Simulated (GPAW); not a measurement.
Computed results, one entry a study.

```json
{"subject": "1T-VO2 monolayer: work function by functional and basis", "lattice_ang": [[2.8536, -0.0, 0.0], [-1.4268, 2.4713, 0.0], [0.0, 0.0, 20.0469]], "atoms": [["O", 0.6667, 0.3333, 0.4489], ["V", 1.0, 1.0, 0.5], ["O", 0.3333, 0.6667, 0.5511]], "method": "GPAW, PAW setups; slab in vacuum (and 2 further levels or steps)", "program": "GPAW 26.7.0", "settings_of_one_run": "mode pw, cutoff 500 eV, PBE, k mesh (12, 12), fermi-dirac smearing, smearing width 0.05 eV, nbands 160, dipole on, probe 6.8 Å, vac 9 Å, collinear spin, starting moments 0 1 0 μB", "cost": "10 runs, 20 min in all on 1 thread of Arm Neoverse V2, shared host (the runs of this entry)", "notes": "One magnetic start was tried; another order may lie lower. The layer’s cell and atoms come from the relaxation; spin-orbit coupling and temperature are left out.", "results": {"work_function_upper_and_lower_face": "6.629 and 6.624 eV", "dipole_along_the_normal": "-2.0e-4 e Å"}}
```

[Logs are printed without paths, hosts, clocks, repeated set-up lines and the standing remarks that a program may print on its own settings, such as how far it seeks lower states.]

[Hosts, paths, dates, database ids (printed as entryN), source tags and the programs' standing remarks are cut or masked in the printed files.]
